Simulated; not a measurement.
## MgO (4H polytype) (P6_3mc): the gap up the ladder of methods

Aim: the gap of MgO (4H polytype) (P6_3mc) at several levels of theory on one structure, with the time that each takes.

Method: density functionals, hybrids and G0W0, plane waves, PAW.

The structure was built from a prototype and need not be the compound's stable phase.

In doubt: masses and optical values from hybrid runs of this build are listed as unsure (step 6), which bears on the screening that GW takes from such a start.

## 1. Set-up

The structure is hexagonal, space group P6_3mc (No. 186). Conventional cell: a = 3.216 Å, b = 3.216 Å, c = 10.283 Å, α = 90.00°, β = 90.00°, γ = 120.00°. Nearest to Mg lie 4 O at 1.95 to 1.97 Å. Nearest to Mg lie 4 O at 1.95 to 1.96 Å. Nearest to O lie 4 Mg at 1.96 to 1.97 Å. Nearest to O lie 4 Mg at 1.95 Å. Farther neighbours and most contacts between anions are not listed.

The structure was relaxed with LDA. This is not the form that MgO usually takes at ambient conditions. The runs that relaxed it are not among those shown.

The logs state that the PAW files were generated under PBE.

## 2. LDA on the 12×12×2 mesh

Levels along a band path and on the mesh show where this functional puts the band edges.

This step: DFT, LDA, plane waves, PAW; PAW set soft_1.

The input, input.yaml:

```yaml
crystal:
  lattice:
    - [3.2156474705, 0.0, 0.0]
    - [-1.6078237353, 2.7848323991, 0.0]
    - [0.0, 0.0, 10.2832698745]
  atoms:
    - { symbol: Mg, position: [0.0, 0.0, -0.0022218417] }
    - { symbol: Mg, position: [0.3333333333, 0.6666666667, 0.2491126581] }
    - { symbol: Mg, position: [0.0, 0.0, 0.4977781583] }
    - { symbol: Mg, position: [0.6666666667, 0.3333333333, 0.7491126581] }
    - { symbol: O, position: [0.0, 0.0, 0.1892272191] }
    - { symbol: O, position: [0.3333333333, 0.6666666667, 0.4388819645] }
    - { symbol: O, position: [0.0, 0.0, 0.6892272191] }
    - { symbol: O, position: [0.6666666667, 0.3333333333, 0.9388819645] }
kpoints:
  mp_grid: { grid: [12, 12, 2] }
  band_path:
    path:
      - [[0.0, 0.0, 0.0], [0.5, 0.0, 0.0], [0.33333333, 0.33333333, 0.0], [0.0, 0.0, 0.0], [0.0, 0.0, 0.5], [0.5, 0.0, 0.5], [0.33333333, 0.33333333, 0.5], [0.0, 0.0, 0.5]]
      - [[0.5, 0.0, 0.5], [0.5, 0.0, 0.0]]
      - [[0.33333333, 0.33333333, 0.5], [0.33333333, 0.33333333, 0.0]]
    npoints: 10
hamiltonian:
  xc: lda
  pseudopotentials: { kind: paw, paw: { folder: soft_1 }, xc_functional: pbe }
scf:
  occupations: { method: fermi_dirac, width: 0.02 }
  n_extra_bands: 6
output:
  eigenvalues: true
  write_density: true
  write_potential: true
  elf: true
  volumetric_format: npy
```

On the command line:

```sh
$ dft run input.yaml --threads 4 --pin off --max-ram 17510MiB --backend cpu --events-out ev --progress --plain --runs-dir out
```

Numbers of over 12 decimals in the logs are rounded to 6 here.

Output:

```text
scf.n_extra_bands = 6 over 32 filled bands (N_el = 64.0): the run solves 38 bands
Engine: dft, aarch64-unknown-linux-gnu
Pseudopotentials: kind: paw
Pseudopotential: Mg, paw, valence charge 10, recommended cutoff 420 eV (normal), soft_1/Mg.paw
Pseudopotential: O, paw, valence charge 6, recommended cutoff 420 eV (normal), soft_1/O.paw
Functional definition: SPW92
  exchange = slater_x
  correlation = pw_c
Crystal: 8 atoms, lattice volume = 92.087 Å³
Basis set: ecut = 420 eV, 1823 PW (Γ)
Bands: 38, of which v1, the nominal top of the filled ones, is band 32 counted from 1 (31 counted from 0)
Symmetry: 12 space group operations
Space group: P63mc (ITA 186), of the structure as read, at distance tolerance 4.5e-5 Å
k-points: 38 of 288
Non-local potential: Mg, projectors of the file, l = 0: 3, l = 1: 2, l = 2: 1
Non-local potential: O, projectors of the file, l = 0: 2, l = 1: 2, l = 2: 1
PAW form: soft (Blöchl's): semilocal exchange-correlation on the pseudo side does not see the compensation charge
PAW frozen core: Mg, regenerated for the run's functional, and the local potential with it (the file was generated under x = pbe(κ = 0.804, μ = 0.219515), c = pbe(β = 0.066725))
PAW frozen core: O, regenerated for the run's functional, and the local potential with it (the file was generated under x = pbe(κ = 0.804, μ = 0.219515), c = pbe(β = 0.066725))
PAW one-centre angular grid: Mg, 110 points (default); XC on 64 Gauss nodes
PAW one-centre angular grid: O, 110 points (default); XC on 64 Gauss nodes
Initial density: superposition of atomic densities (chi_scale 0.1, normalization cell, long waves kept (reshape's long-wave potential 0.00 eV rms))
Initial wavefunctions: pseudopotential atomic-orbital guess
Functional: x = slater, c = lda
SCF iter   1: F=—  HF=-9839.929796 eV  |F-HF|=—  |Δ(HF+E_count)|=         —  Δρ=6.64e-2  dr2=3.40e0  ethr=3.10e-3  ⟨swp⟩=6.5  Hψ=6308  notcnv=0
preconditioner: auto → Resta (q_TF=auto, 2.568 Å⁻¹)  ε∞=3.6  [insulator: Δε(μ)=4.017 eV  Ē_g=13.584 eV  σ=0.020 eV  W_gap=1.00  n_scr=38 (ndim 8)  ℏωp=21.9 eV  f_vac=0.000  D(μ)=0.00/eV (n_scr^D=0)  ε∞_Penn≈3.6]
SCF iter   2: F=—  HF=-9839.197568 eV  |F-HF|=—  |Δ(HF+E_count)|=   7.32e-1  Δρ=3.59e-2  dr2=1.07e0  ethr=3.10e-3  ⟨swp⟩=2.2  Hψ=2681  notcnv=0  defer=69
SCF iter   3: F=—  HF=-9838.990301 eV  |F-HF|=—  |Δ(HF+E_count)|=   2.07e-1  Δρ=8.82e-3  dr2=8.68e-2  ethr=1.67e-3  ⟨swp⟩=2.9  Hψ=2595  notcnv=0  defer=69
SCF iter   4: F=—  HF=-9838.976614 eV  |F-HF|=—  |Δ(HF+E_count)|=   1.37e-2  Δρ=4.81e-3  dr2=1.51e-2  ethr=1.36e-4  ⟨swp⟩=2.0  Hψ=2114  notcnv=0  defer=69
SCF iter   5: F=—  HF=-9838.973837 eV  |F-HF|=—  |Δ(HF+E_count)|=   2.78e-3  Δρ=1.04e-3  dr2=6.07e-4  ethr=2.35e-5  ⟨swp⟩=2.0  Hψ=2090  notcnv=0  defer=69
SCF iter   6: F=—  HF=-9838.974288 eV  |F-HF|=—  |Δ(HF+E_count)|=   4.51e-4  Δρ=3.71e-4  dr2=9.22e-5  ethr=9.48e-7  ⟨swp⟩=2.3  Hψ=1926  notcnv=0  defer=69
SCF iter   7: F=—  HF=-9838.974274 eV  |F-HF|=—  |Δ(HF+E_count)|=   1.43e-5  Δρ=7.75e-5  dr2=3.24e-6  ethr=1.44e-7  ⟨swp⟩=2.0  Hψ=2014  notcnv=0  defer=69
SCF iter   8: F=—  HF=-9838.974277 eV  |F-HF|=—  |Δ(HF+E_count)|=   3.33e-6  Δρ=1.24e-5  dr2=1.44e-7  ethr=5.07e-9  ⟨swp⟩=2.1  Hψ=1773  notcnv=0  defer=69
SCF iter   9: F=-9838.974277 eV  HF=-9838.974277 eV  |F-HF|=7.00e-10  |Δ(HF+E_count)|=   6.47e-8  Δρ=2.84e-6  dr2=6.31e-9  ethr=1.56e-10  ⟨swp⟩=8.2  Hψ=3931  notcnv=0
SCF 1 converged in 9 iterations: F = -9838.974277 eV  dr2 = 6.31e-9
[...]
NSCF: frozen V_eff on 93 k-points
SCF converged after 9 iterations
Free energy (F): -9838.974277 eV
Harris-Foulkes:  -9838.974277 eV  (|F-HF|=7.00e-10)
Internal energy: -9838.974277 eV  (E = F + TS)
E sigma→0 (E₀):  -9838.974277 eV
Fermi energy:    6.472344 eV
--- Per-component energies (eV) ---
  E_band       = -1335.791215
  E_kinetic    = 966.324998
  E_local      = -7756.029852  (includes V_loc(G=0)·N_el)
  E_nonlocal   = 998.853764
  E_hartree    = 2655.252044
  E_xc         = -394.038901
  E_vxc        = -508.302187  (∫ρ·V_xc dr)
  E_paw        = -1723.422342  (= ΣΔE_a)
  E_vpaw       = -347.146726  (= ΣTr[D̂ρ^β])
  E_aug_tail   = 0.002105  (compensation charges beyond the density's cutoff)
  E_ewald      = -4586.905697
  E_core_change = 0.989603  (= ΣΔE_core)
  E_smearing   = -0.000000  (= −TS)
  E_closure    = -0.000000  (closes the sum)
  Σ components = -9838.974277   (vs F -9838.974277, Δ=0.00e0)
--- Band table (eV; the first three rows and the last of 38) ---
  k-point 0: bands = [... 28 lower, 4.3723, 4.4795, 4.4795, 4.6112, 8.3017, 10.6518, 10.7591, 13.3452, ... 2 higher]
  k-point 1: bands = [... 28 lower, 4.4451, 4.4451, 4.4451, 4.4451, 9.1441, 9.1441, 12.2687, 12.2687, ... 2 higher]
  k-point 2: bands = [... 28 lower, 4.3267, 4.3442, 4.4807, 4.5963, 8.6597, 10.8091, 10.9269, 13.5292, ... 2 higher]
  k-point 37: bands = [... 28 lower, 4.0129, 4.0129, 4.0662, 4.0662, 12.5469, 12.5469, 13.1680, 13.1680, ... 2 higher]
```

The job ended after 6.6 s (4 threads of Arm Neoverse V1, shared host; peak memory 0.47 GiB; 26 s of CPU time).

This step gave:

```yaml
filled_bands: 32
gap: 3.690 eV
valence_top_at: Γ
conduction_bottom_at: Γ
least_direct_gap: 3.690 eV
```

Over mesh and path the gap is 3.690 eV, direct, at k = Γ.

## 3. HSE06 on the 6×6×2 mesh

HSE06 mixes in a quarter of exact exchange at short range.

This step: DFT, HSE06, plane waves, PAW; PAW set soft_1.

The input, input.yaml:

```yaml
crystal:
  lattice:
    - [3.2156474705, 0.0, 0.0]
    - [-1.6078237353, 2.7848323991, 0.0]
    - [0.0, 0.0, 10.2832698745]
  atoms:
    - { symbol: Mg, position: [0.0, 0.0, -0.0022218417] }
    - { symbol: Mg, position: [0.3333333333, 0.6666666667, 0.2491126581] }
    - { symbol: Mg, position: [0.0, 0.0, 0.4977781583] }
    - { symbol: Mg, position: [0.6666666667, 0.3333333333, 0.7491126581] }
    - { symbol: O, position: [0.0, 0.0, 0.1892272191] }
    - { symbol: O, position: [0.3333333333, 0.6666666667, 0.4388819645] }
    - { symbol: O, position: [0.0, 0.0, 0.6892272191] }
    - { symbol: O, position: [0.6666666667, 0.3333333333, 0.9388819645] }
kpoints:
  mp_grid: { grid: [6, 6, 2] }
  band_path:
    path:
      - [0.0, 0.0, 0.0]
      - [0.5, 0.0, 0.0]
      - [0.33333333, 0.33333333, 0.0]
      - [0.0, 0.0, 0.5]
      - [0.5, 0.0, 0.5]
      - [0.33333333, 0.33333333, 0.5]
    npoints: 1
hamiltonian:
  xc: hse06
  pseudopotentials: { kind: paw, paw: { folder: soft_1 } }
scf:
  occupations: { method: fixed }
  n_extra_bands: 6
output:
  eigenvalues: true
```

Output:

```text
[...]
davidson cushion auto → on  (no smearing: the cushion is to keep the highest requested band from converging to the state above it; pin scf.eigensolver.cushion to override)
Crystal: 8 atoms, lattice volume = 92.087 Å³
Basis set: ecut = 420 eV, 1823 PW (Γ)
Bands: 38, of which v1, the nominal top of the filled ones, is band 32 counted from 1 (31 counted from 0)
Symmetry: 12 space group operations
[...]
k-points: 14 of 72
[...]
SCF iter   1: F=—  HF=-9976.299119 eV  |F-HF|=—  |Δ(HF+E_count)|=         —  Δρ=7.25e-2  dr2=4.09e0  ethr=1.00e-1  ⟨swp⟩=6.3  Hψ=1630  notcnv=0
[...]
SCF iter   5: F=-9975.744326 eV  HF=-9975.744583 eV  |F-HF|=2.57e-4  |Δ(HF+E_count)|=   5.91e-3  Δρ=8.62e-4  dr2=4.97e-4  ethr=7.06e-6  ⟨swp⟩=3.0  Hψ=1500  notcnv=0
SCF 1 stopped early in 5 iterations: F = -9975.744326 eV  dr2 = 4.97e-4
[...]
hybrid outer 2: dexx = +4.941e-7 eV, tail = 1.21e-7 eV, Δε = 2.93e-3 eV (about 1.79e-4 eV left of the loop's levels)
NSCF: frozen V_eff on 6 k-points
hybrid SCF converged: 2 outer / 9 inner (+5 warm-up), last move |dexx| = 4.94e-7 eV, tail = 1.21e-7 eV
Stability not checked: this state was not tested for a lower state beside it, because the functional holds exact exchange (a hybrid, or Hartree-Fock), whose exchange loop this test does not read (fock_operator; see scf.lower_state_search)
Free energy (F): -9976.433461 eV
Frozen-core exchange: fock
[...]
Internal energy: -9976.433461 eV  (E = F + TS)
E sigma→0 (E₀):  -9976.433461 eV
Fermi energy:    3.750552 eV
[...]
--- Band table (eV; the first three rows and the last of 14) ---
  k-point 0: bands = [... 28 lower, 3.4906, 3.6097, 3.6097, 3.7506, 9.1803, 11.6198, 11.7454, 14.5246, ... 2 higher]
  k-point 1: bands = [... 28 lower, 3.5715, 3.5715, 3.5715, 3.5715, 10.0177, 10.0177, 13.3776, 13.3776, ... 2 higher]
  k-point 2: bands = [... 28 lower, 3.3683, 3.3837, 3.5905, 3.6829, 10.3735, 12.1692, 12.3477, 14.8891, ... 2 higher]
  k-point 13: bands = [... 28 lower, 3.1229, 3.1229, 3.1606, 3.1606, 13.6063, 13.6063, 14.2790, 14.2790, ... 2 higher]
```

Elapsed: 34 s, on 4 threads; peak memory 1.4 GiB.

Numbers from this step:

- gap: 5.430 eV
- valence top at: Γ
- conduction bottom at: Γ
- least direct gap: 5.430 eV
- exact-exchange fraction: 0.25

Over mesh and listed points the gap is 5.430 eV, direct, at k = Γ. HSE06 against LDA: 5.430 − 3.690 = +1.740 eV. The runs also differ in mesh (12×12×2 and 6×6×2), so how much of this comes from the functional alone is not known.

## 4. PBE0 on the 6×6×2 mesh

PBE0 mixes in a quarter of exact exchange at all distances.

This step: DFT, PBE0, plane waves, PAW; PAW set soft_1.

Changes to input.yaml since step 3:

```diff
@@ -26,3 +26,3 @@
 hamiltonian:
-  xc: hse06
+  xc: pbe0
   pseudopotentials: { kind: paw, paw: { folder: soft_1 } }
@@ -33 +33,5 @@
   eigenvalues: true
+  write_density: true
+  write_potential: true
+  elf: true
+  volumetric_format: npy
```

Output:

```text
[...]
Crystal: 8 atoms, lattice volume = 92.087 Å³
Basis set: ecut = 420 eV, 1823 PW (Γ)
Bands: 38, of which v1, the nominal top of the filled ones, is band 32 counted from 1 (31 counted from 0)
Symmetry: 12 space group operations
[...]
k-points: 14 of 72
[...]
SCF iter   1: F=—  HF=-9976.298723 eV  |F-HF|=—  |Δ(HF+E_count)|=         —  Δρ=7.25e-2  dr2=4.09e0  ethr=1.00e-1  ⟨swp⟩=6.3  Hψ=1630  notcnv=0
[...]
Fermi energy:    3.351613 eV
[...]
--- Band table (eV; the first three rows and the last of 14) ---
  k-point 0: bands = [... 28 lower, 3.0853, 3.2098, 3.2098, 3.3516, 9.4942, 11.9657, 12.0907, 14.8783, ... 2 higher]
  k-point 1: bands = [... 28 lower, 3.1695, 3.1695, 3.1695, 3.1695, 10.3452, 10.3452, 13.7302, 13.7302, ... 2 higher]
  k-point 2: bands = [... 28 lower, 2.9615, 2.9771, 3.1872, 3.2808, 10.7059, 12.5182, 12.6968, 15.2448, ... 2 higher]
  k-point 13: bands = [... 28 lower, 2.7130, 2.7130, 2.7503, 2.7503, 13.9517, 13.9517, 14.6258, 14.6258, ... 2 higher]
[key lines of the parts left out:]
Free energy (F): -9977.424003 eV
```

Wall time 35 s (4 threads); peak memory 1.4 GiB.

This step gave:

- gap: 6.143 eV
- valence top at: Γ
- conduction bottom at: Γ
- least direct gap: 6.143 eV
- exact-exchange fraction: 0.25

Over mesh and listed points the gap is 6.143 eV, direct, at k = Γ. PBE0 against HSE06: 6.143 − 5.430 = +0.713 eV, with the same mesh, files and cutoff, and both edges at the same k points.

## 5. G0W0@LDA, 6×6×2 mesh, 274 empty bands, screening to 120 eV, PAW set soft_1 files

G0W0 replaces the xc potential by a self-energy built once from the orbitals of the start. Levels are corrected in the window of bands that the input names, at points of the mesh.

This step: G0W0 on LDA, plane waves, PAW; PAW set soft_1.

Changes to input.yaml since step 4:

```diff
@@ -16,22 +16,12 @@
   mp_grid: { grid: [6, 6, 2] }
-  band_path:
-    path:
-      - [0.0, 0.0, 0.0]
-      - [0.5, 0.0, 0.0]
-      - [0.33333333, 0.33333333, 0.0]
-      - [0.0, 0.0, 0.5]
-      - [0.5, 0.0, 0.5]
-      - [0.33333333, 0.33333333, 0.5]
-    npoints: 1
 hamiltonian:
-  xc: pbe0
-  pseudopotentials: { kind: paw, paw: { folder: soft_1 } }
+  xc: lda
+  pseudopotentials: { kind: paw, paw: { folder: soft_1 }, xc_functional: pbe }
 scf:
   occupations: { method: fixed }
-  n_extra_bands: 6
-output:
-  eigenvalues: true
-  write_density: true
-  write_potential: true
-  elf: true
-  volumetric_format: npy
+gw:
+  n_empty_bands: 274
+  ecut_chi: 120.0
+  qp_bands: [v2, c2]
+  qp_kpoints: band_edges
+  screening: { model: contour_deformation }
```

Output:

```text
[...]
Crystal: 8 atoms, lattice volume = 92.087 Å³
Basis set: ecut = 420 eV, 1823 PW (Γ)
Bands: 40, of which v1, the nominal top of the filled ones, is band 32 counted from 1 (31 counted from 0)
Symmetry: 12 space group operations
[...]
k-points: 14 of 72
[...]
1    34      9.1441    -9.1078    -3.1915   -13.4663  0.8304    10.3225    10.3111  root
[...]
12    31      3.9959   -25.3362     4.4897   -19.6133  0.7610     2.7380     2.7627  root
    12    32      4.3148   -25.8502     4.4561   -20.2209  0.7624     3.1208     3.1418  root
    12    33     12.5573    -5.7027    -4.0079   -11.0024  0.8194    13.8707    13.8491  root
    12    34     12.5573    -5.7027    -4.0079   -11.0024  0.8194    13.8707    13.8491  root
[key lines of the parts left out:]
SCF converged after 9 iterations
Free energy (F): -9838.973807 eV
Fermi energy:    4.611325 eV
```

The job ended after 3.3 min (4 threads; peak memory 1.4 GiB; 12 min of CPU time).

This step gave:

```
bands summed                                    : 306
RPA ε∞ on this mesh (eigenvalues)               : 2.927, 2.927, 2.962
plane waves in the screening matrix             : 265
G0W0 gap over the corrected points              : 5.888 eV
k of the valence top                            : 0, 0, 0
k of the conduction bottom                      : 0, 0, 0
starting gap on the mesh                        : 3.690 eV
Z at the valence top                            : 0.7644
Z at the conduction bottom                      : 0.8402
least direct G0W0 gap over the corrected points : 5.888 eV
```

Over 13 of 14 irreducible mesh points the G0W0 gap is 5.888 eV, direct, at k = Γ. The LDA gap of this run on the mesh is 3.690 eV. The two states that bound the G0W0 gap lie that far apart at the start, so the correction of the gap is 5.888 − 3.690 = +2.198 eV.

## 6. G0W0@HSE06, 6×6×2 mesh, 274 empty bands, screening to 120 eV, PAW set soft_1 files

This step: G0W0 on HSE06, plane waves, PAW; PAW set soft_1.

Changes to input.yaml since step 5:

```diff
@@ -17,4 +17,4 @@
 hamiltonian:
-  xc: lda
-  pseudopotentials: { kind: paw, paw: { folder: soft_1 }, xc_functional: pbe }
+  xc: hse06
+  pseudopotentials: { kind: paw, paw: { folder: soft_1 } }
 scf:
```

Output:

```text
[...]
Crystal: 8 atoms, lattice volume = 92.087 Å³
Basis set: ecut = 420 eV, 1823 PW (Γ)
Bands: 40, of which v1, the nominal top of the filled ones, is band 32 counted from 1 (31 counted from 0)
Symmetry: 12 space group operations
[...]
k-points: 14 of 72
[...]
SCF iter   1: F=—  HF=-9976.312365 eV  |F-HF|=—  |Δ(HF+E_count)|=         —  Δρ=7.24e-2  dr2=4.08e0  ethr=1.00e-1  ⟨swp⟩=7.1  Hψ=1798  notcnv=0
[...]
1    33     10.0177    -8.0865    -3.0294   -11.9372  0.8633    10.8426    10.8390  root
     1    34     10.0177    -8.0865    -3.0294   -11.9372  0.8633    10.8426    10.8390  root
[...]
12    31      3.0929   -25.4732     3.9216   -20.8531  0.8020     2.3896     2.3945  root
    12    32      3.4323   -25.9082     3.8956   -21.3720  0.8030     2.7878     2.7917  root
    12    33     13.6174    -5.1026    -3.5569    -9.4138  0.8547    14.3760    14.3717  root
    12    34     13.6174    -5.1026    -3.5569    -9.4138  0.8547    14.3760    14.3717  root
[key lines of the parts left out:]
Free energy (F): -9976.433461 eV
Fermi energy:    3.750550 eV
```

Elapsed: 4.9 min, on 4 threads; peak memory 1.9 GiB; 18 min of CPU time.

Numbers from this step:

* bands summed: 306
* RPA ε∞ on this mesh (eigenvalues): 2.423, 2.423, 2.446
* plane waves in the screening matrix: 265
* G0W0 gap over the corrected points: 6.745 eV
* k of the valence top: 0, 0, 0
* k of the conduction bottom: 0, 0, 0
* starting gap on the mesh: 5.430 eV
* Z at the valence top: 0.8045
* Z at the conduction bottom: 0.8698
* least direct G0W0 gap over the corrected points: 6.745 eV

Over 13 of 14 irreducible mesh points the G0W0 gap is 6.745 eV, direct, at k = Γ. The HSE06 gap of this run on the mesh is 5.430 eV. The two states that bound the G0W0 gap lie that far apart at the start, so the correction of the gap is 6.745 − 5.430 = +1.315 eV. G0W0@HSE06 against G0W0@LDA with 306 bands: 6.745 − 5.888 = +0.857 eV, with the same mesh, files and cutoffs, and both edges at the same k points.

(Part 1 of 2 ends here.)

[Paths, hosts, dates, memory and timing lines, banners, echoed tables and standing remarks are left out of the program output.]

[Logs are printed without paths, hosts, clocks, repeated set-up lines and the standing remarks that a program may print on its own settings, such as how far it seeks lower states.]

[Runs of the session that timed out or met a known fault of the program may be left out.]

[Cells called generated may have been cut or substituted from an entry of the Crystallography Open Database or the Materials Project.]

[Hosts, paths, dates, database ids (printed as entryN), source tags and the programs' standing remarks are cut or masked in the printed files.]

[Where an RPA ε∞ is given, it is that of the G0W0 mesh and is not shown converged in it. Names of k-points follow the symmetry that the program found, which can be lower than the space group named. Band edges on a path are those of the sampled points; other points can move an edge, and change direct to indirect where valleys lie close.]

[Hybrid gaps are those of their k-mesh and are not shown converged in it.]
